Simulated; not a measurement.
# Band gap of H6PbCI3N (CH3NH3PbI3) from density functionals to GW, part 2 of 2

Wanted: a ladder of band gaps for H6PbCI3N (CH3NH3PbI3), from density functionals to G0W0.

Density functionals, hybrids and G0W0, plane waves, PAW. Known limits of the many-body steps: finite bands, screening cutoff and k mesh; no spin-orbit coupling in G0W0.

So far. Step 4 (HSE06 on the 2×2×2 mesh): Over mesh and listed points the gap is 2.270 eV, direct, at k = (0.500, 0.500, 0.500). HSE06 against PBEsol: 2.270 − 1.669 = +0.601 eV. The runs also differ in mesh (4×4×4 and 2×2×2), so how much of this comes from the functional alone is not known. Step 5 (HSE06+SOC on the 2×2×2 mesh): Over mesh and listed points the gap is 1.201 eV, direct, at k = (0.500, 0.500, 0.500).

The structure was built from a prototype and need not be the compound's stable phase.

In doubt: masses and optical values from hybrid runs of this build are listed as unsure (step 7), which bears on the screening that GW takes from such a start.

## (6) G0W0@PBEsol, 4×4×4 mesh, 799 empty bands, screening to 130 eV

G0W0 replaces the xc potential by a self-energy built once from the orbitals of the start. Levels are corrected in the window of bands that the input names, at points of the mesh.

This step: G0W0 on PBEsol, plane waves, PAW.

Contents of input.yaml:

```yaml
crystal:
  lattice:
    - [6.2011612532, 0.0214916833, 0.0032272617]
    - [0.0214916833, 6.2709941061, -0.0028709233]
    - [0.0032272617, -0.0028709233, 6.1090437724]
  atoms:
    - { symbol: C, position: [0.9112110935, 0.9576718953, 0.9996988103] }
    - { symbol: "N", position: [0.126346717, 0.0579547956, 0.0002658709] }
    - { symbol: H, position: [0.9323985377, 0.783606171, 0.9983685453] }
    - { symbol: H, position: [0.2162203099, 1.015149571, 0.8617758637] }
    - { symbol: H, position: [0.823409493, 0.0090650962, 0.8525145161] }
    - { symbol: H, position: [0.118950993, 0.2237687831, 0.0012519658] }
    - { symbol: H, position: [0.8233506839, 0.0072511031, 0.1477688963] }
    - { symbol: H, position: [0.2160093061, 1.0138886177, 0.1381943464] }
    - { symbol: Pb, position: [0.4884799531, 0.4861077303, 0.4999309968] }
    - { symbol: I, position: [0.4222418864, 0.5429610874, -2.66964e-05] }
    - { symbol: I, position: [0.4383537462, -0.0159519279, 0.5001482389] }
    - { symbol: I, position: [-0.0264469183, 0.4177691413, 0.4998244199] }
kpoints:
  mp_grid: { grid: [4, 4, 4] }
hamiltonian:
  xc: pbesol
scf:
  occupations: { method: fixed }
gw:
  n_empty_bands: 799
  ecut_chi: 130.0
  qp_bands: [v4, c4]
  qp_kpoints: band_edges
  screening: { model: contour_deformation }
```

On the command line:

```console
$ dft run input.yaml --threads 3 --pin off --max-ram 92160MiB --backend cuda --events-out ev --progress --plain --runs-dir out --devices 1 --max-vram 13GiB  # rebuilt from the run's record
```

Numbers of over 12 decimals in the logs are rounded to 6 here.

Output:

```text
GPUs: using 1 of 1 available (devices: 1).
[...]
GPU FFT provider: cuFFT
GPU libraries: cuBLAS 13.8.2, cuFFT 12.4.0, cuSOLVER 12.3.4
Crystal: 12 atoms, lattice volume = 237.562 Å³
Basis set: ecut = 420 eV, 4641 PW (Γ)
Bands: 52, of which v1, the nominal top of the filled ones, is band 40 counted from 1 (39 counted from 0)
Symmetry: 1 space group operations
[...]
k-points: 36 of 64 (time reversal used)
[...]
0    44      8.5093    -4.2710    -3.6183    -8.1797  0.7915     8.8017     8.7997  root
[...]
35    41      5.4207    -8.8242    -3.2194   -12.3172  0.7795     5.6957     5.6944  root
    35    42      5.5014    -8.5868    -3.2715   -12.1589  0.7810     5.8037     5.8021  root
    35    43      5.7796    -8.9756    -3.2510   -12.5051  0.7780     6.0596     6.0581  root
    35    44      8.1381    -4.6060    -3.6858    -8.7559  0.7970     8.6067     8.6022  root
[key lines of the parts left out:]
SCF converged after 7 iterations
Free energy (F): -34775.611637 eV
Fermi energy:    3.751363 eV
```

Elapsed: 6 min, on 1 × NVIDIA H100 80GB HBM3 (shared by 6 runs) with 3 threads of AMD EPYC 7R13 (Zen 3), shared host; peak memory 7.5 GiB.

Numbers from this step:

```yaml
bands_summed: 839
rpa_eps_infinity_on_this_mesh_eigenvalues: 6.554, 6.558, 6.834
plane_waves_in_the_screening_matrix: 783
g0w0_gap_over_the_corrected_points: 2.483 eV
k_of_the_valence_top: -0.5, -0.5, -0.5
k_of_the_conduction_bottom: -0.5, -0.5, -0.5
starting_gap_on_the_mesh: 1.669 eV
z_at_the_valence_top: 0.7686
z_at_the_conduction_bottom: 0.7795
least_direct_g0w0_gap_over_the_corrected_points: 2.483 eV
```

Over 21 of 36 irreducible mesh points the G0W0 gap is 2.483 eV, direct, at k = (-0.500, -0.500, -0.500). The PBEsol gap of this run on the mesh is 1.669 eV. The two states that bound the G0W0 gap lie that far apart at the start, so the correction of the gap is 2.483 − 1.669 = +0.814 eV.

## (7) G0W0@HSE06, 4×4×4 mesh, 371 empty bands, screening to 78 eV

This step: G0W0 on HSE06, plane waves, PAW.

input.yaml, as its differences from that of step 6:

```diff
@@ -21,3 +21,3 @@
 hamiltonian:
-  xc: pbesol
+  xc: hse06
 scf:
@@ -25,4 +25,4 @@
 gw:
-  n_empty_bands: 799
-  ecut_chi: 130.0
+  n_empty_bands: 371
+  ecut_chi: 78
   qp_bands: [v4, c4]
```

Output:

```text
GPUs: using 1 of 1 available (devices: 1).
[...]
GPU FFT provider: cuFFT
GPU libraries: cuBLAS 13.8.2, cuFFT 12.4.0, cuSOLVER 12.3.4
Crystal: 12 atoms, lattice volume = 237.562 Å³
Basis set: ecut = 420 eV, 4641 PW (Γ)
Bands: 52, of which v1, the nominal top of the filled ones, is band 40 counted from 1 (39 counted from 0)
Symmetry: 1 space group operations
[...]
k-points: 36 of 64 (time reversal used)
[...]
0    43      8.5988    -5.9783    -3.4565    -9.6587  0.7993     8.8237     8.8227  root
     0    44      8.9984    -4.1265    -3.2906    -7.5694  0.8177     9.1511     9.1507  root
[...]
35    41      5.7536    -8.4725    -2.9663   -11.7418  0.8069     6.0578     6.0566  root
    35    42      5.8518    -8.3244    -2.9991   -11.6400  0.8081     6.1698     6.1684  root
    35    43      6.1200    -8.6076    -2.9844   -11.9052  0.8060     6.4347     6.4333  root
    35    44      8.6656    -4.3512    -3.3420    -7.9923  0.8244     8.9661     8.9647  root
[key lines of the parts left out:]
Free energy (F): -35197.945874 eV
Fermi energy:    3.547620 eV
```

Elapsed: 6.8 min, on 1 × NVIDIA H100 80GB HBM3 (shared by 6 runs) with 3 threads; peak memory 4.1 GiB.

This step gave:

- bands summed: 411
- RPA ε∞ on this mesh (eigenvalues): 4.917, 4.966, 5.117
- plane waves in the screening matrix: 375
- G0W0 gap over the corrected points: 2.704 eV
- k of the valence top: -0.5, -0.5, -0.5
- k of the conduction bottom: -0.5, -0.5, -0.5
- starting gap on the mesh: 2.206 eV
- Z at the valence top: 0.8003
- Z at the conduction bottom: 0.8069
- least direct G0W0 gap over the corrected points: 2.704 eV

Over 19 of 36 irreducible mesh points the G0W0 gap is 2.704 eV, direct, at k = (-0.500, -0.500, -0.500). The HSE06 gap of this run on the mesh is 2.206 eV. The two states that bound the G0W0 gap lie that far apart at the start, so the correction of the gap is 2.704 − 2.206 = +0.498 eV. G0W0@HSE06 against G0W0@PBEsol with 839 bands: 2.704 − 2.483 = +0.221 eV. The runs also differ in empty bands (799 and 371) and screening cutoff (eV) (130.0 and 78), so how much of this comes from the start alone is not known.

## (8) The ladder

Each gap is the least one over the points named; times are wall times on shared hosts, not benchmarks. A G0W0 time includes the run's own self-consistent start. Runs with listed points see these and the mesh alone, so an edge that moves elsewhere is missed. Rows marked * are further runs, not shown as steps, whose inputs differ from the G0W0 step on the same start in the columns given; solver thresholds can differ too. Symmetry makes (0.500, 0.500, 0.500) and (-0.500, -0.500, -0.500) one point.

```
       level   mesh       files, cutoff  bands summed, screening                            points  gap (eV)               valence top         conduction bottom  least direct gap (eV)     time
      PBEsol  4×4×4  soft_2 PAW, 420 eV                        -                     mesh and path     1.669     (0.500, 0.500, 0.500)     (0.500, 0.500, 0.500)                  1.669    8.2 s
  PBEsol+SOC  4×4×4  soft_2 PAW, 420 eV                        -            mesh and listed points     0.739     (0.500, 0.500, 0.500)     (0.500, 0.500, 0.500)                  0.739     13 s
       HSE06  2×2×2  soft_2 PAW, 420 eV                        -            mesh and listed points     2.270     (0.500, 0.500, 0.500)     (0.500, 0.500, 0.500)                  2.270     19 s
   HSE06+SOC  2×2×2  soft_2 PAW, 420 eV                        -            mesh and listed points     1.201     (0.500, 0.500, 0.500)     (0.500, 0.500, 0.500)                  1.201     50 s
G0W0@PBEsol*  4×4×4  soft_2 PAW, 420 eV               242, 52 eV  21 of 36 irreducible mesh points     2.317  (-0.500, -0.500, -0.500)  (-0.500, -0.500, -0.500)                  2.317     98 s
 G0W0@PBEsol  4×4×4  soft_2 PAW, 420 eV              839, 130 eV  21 of 36 irreducible mesh points     2.483  (-0.500, -0.500, -0.500)  (-0.500, -0.500, -0.500)                  2.483    6 min
  G0W0@HSE06  4×4×4  soft_2 PAW, 420 eV               411, 78 eV  19 of 36 irreducible mesh points     2.704  (-0.500, -0.500, -0.500)  (-0.500, -0.500, -0.500)                  2.704  6.8 min
```

## (9) Outcome

| Property | Result |
| --- | --- |
| PBEsol, over mesh and path | 1.669 eV |
| PBEsol+SOC, over mesh and listed points | 0.739 eV |
| HSE06, over mesh and listed points | 2.270 eV |
| HSE06+SOC, over mesh and listed points | 1.201 eV |
| G0W0@PBEsol (839 bands, 4×4×4), over 21 of 36 irreducible mesh points | 2.483 eV |
| G0W0@HSE06, over 19 of 36 irreducible mesh points | 2.704 eV |
| known limits | finite bands, screening cutoff and k mesh; no spin-orbit coupling in G0W0 |

The rows run from 0.739 eV (PBEsol+SOC) to 2.704 eV (G0W0@HSE06). They differ in mesh, bands and screening cutoff of G0W0 and the points over which the gap was sought as well as in level, so only pairs that share these are like for like. PBEsol+SOC against PBEsol: 0.739 − 1.669 = −0.930 eV, with the same mesh, set of files (read in its fully relativistic form for the spin-orbit run) and cutoff, and both edges at the same k points. The spin-orbit run sees mesh and listed points alone, so its gap is an upper bound: the coupling can move an edge off these points, the more so as this crystal has no centre of inversion, and the change over the zone, its sign included where it is small, is not known. HSE06+SOC against HSE06: 1.201 − 2.270 = −1.069 eV, with the same mesh, set of files (read in its fully relativistic form for the spin-orbit run) and cutoff, and both edges at the same k points. The spin-orbit run sees mesh and listed points alone, so its gap is an upper bound: the coupling can move an edge off these points, the more so as this crystal has no centre of inversion, and the change over the zone, its sign included where it is small, is not known. G0W0@PBEsol (839 bands, 4×4×4) moves the gap of its own start on the mesh by 2.483 − 1.669 = +0.814 eV, between the same two levels. Both edges that PBEsol shows over mesh and path lie at k points where levels were corrected. Levels at other points were not corrected, so a lower G0W0 gap elsewhere in the zone is not ruled out. G0W0@HSE06 moves the gap of its own start on the mesh by 2.704 − 2.206 = +0.498 eV, between the same two levels. Both edges that HSE06 shows over mesh and listed points lie at k points where levels were corrected. Levels at other points were not corrected, so a lower G0W0 gap elsewhere in the zone is not ruled out. What spin-orbit coupling does to the G0W0 levels was not computed, so no sum with the G0W0 gap is formed. For G0W0@PBEsol: from 242 bands and 52 eV to 839 bands and 130 eV the gap moves by 2.483 − 2.317 = +0.166 eV; bands and screening cutoff rise together, so their parts are not told apart. Two runs can't test a law of convergence, so the limit is not known. The other G0W0 rows are shown at one basis each (411 bands), so their distance from the limit is not known here. The G0W0 runs are scalar-relativistic. No pair of G0W0 runs that differ in the mesh alone is shown (4×4×4 is a supercell whose nearest images lie 24 Å apart), so the error from the mesh is not known here. G0W0 is shown with one set of atomic data (soft_2 PAW), so the error from the files is not known here.

[Paths, hosts, dates, memory and timing lines, banners, echoed tables and standing remarks are left out of the program output.]

[Logs are printed without paths, hosts, clocks, repeated set-up lines and the standing remarks that a program may print on its own settings, such as how far it seeks lower states.]

[Runs of the session that timed out or met a known fault of the program may be left out.]

[Cells called generated may have been cut or substituted from an entry of the Crystallography Open Database or the Materials Project.]

[Hosts, paths, dates, database ids (printed as entryN), source tags and the programs' standing remarks are cut or masked in the printed files.]

[Where an RPA ε∞ is given, it is that of the G0W0 mesh and is not shown converged in it. Names of k-points follow the symmetry that the program found, which can be lower than the space group named. Band edges on a path are those of the sampled points; other points can move an edge, and change direct to indirect where valleys lie close.]

[Hybrid gaps are those of their k-mesh and are not shown converged in it.]
